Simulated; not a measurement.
### The 2H-NbSSe monolayer between two gates

The cell holds 3 atoms: 1 Se, 1 Nb and 1 S. Cell: a = 3.334 Å, b = 3.334 Å, c = 36.734 Å, α = 90.0°, β = 90.0°, γ = 120.0°. Vacuum lies along c.

```xyz
3
Lattice="3.3343 0.0000 0.0000 -1.6671 2.8876 0.0000 0.0000 0.0000 36.7342" Properties=species:S:1:pos:R:3
Se    0.0000    1.9251   16.7500
Nb    0.0000    0.0000   18.4787
S     0.0000    1.9251   19.9842
```

```
method                                      : plane-wave DFT, PBEsol-D3(BJ), built-in PAW (and 1 further level or step)
program                                     : unnamed code
settings of one run                         : cutoff 420 eV, 48×48×1 k-mesh, Fermi-Dirac occupations, smearing width 0.02585 eV, 1 layers, stack 2H-NbSSe monolayer, gates two, alike, added electrons 0, PAW set soft 2, distance from the layer to a gate 6 Å
cost                                        : 10 runs, 11 min in all on 4 threads of Arm Neoverse V1, shared host (the runs of this entry)
notes                                       : The first relaxation ran with spin and lost its moment, and the later runs have none; other magnetic states were not tried. Spin-orbit coupling is left out.
gap with uncharged gates                    : none
gate voltage at 6×10¹³ holes per cm²        : -2.72 V
gate voltage at 6×10¹³ electrons per cm²    : +2.69 V
total capacitance near 4×10¹³ holes per cm² : 3.53 µF/cm²
```

Putting 6×10¹³ holes per cm² on the layer takes -2.72 V on the gates; how far the Fermi level moves against the bands is taken for single layers without spin and with an even electron count alone. Plates 6 Å apart on both sides would give 2.95 µF/cm² in vacuum; the computed total runs from 3.5 to 3.58 µF/cm². A value over that of the plates means that the screening charge has its centre outside the outer atoms; a low density of states works the other way.

[Logs are printed without paths, hosts, clocks, repeated set-up lines and the standing remarks that a program may print on its own settings, such as how far it seeks lower states.]

[Hosts, paths, dates, database ids (printed as entryN), source tags and the programs' standing remarks are cut or masked in the printed files.]

[Maps of the electrostatic potential energy from the program leave out the sawtooth potential of an applied field or a dipole correction, so their vacuum need not be flat; planar profiles and work functions include it.]
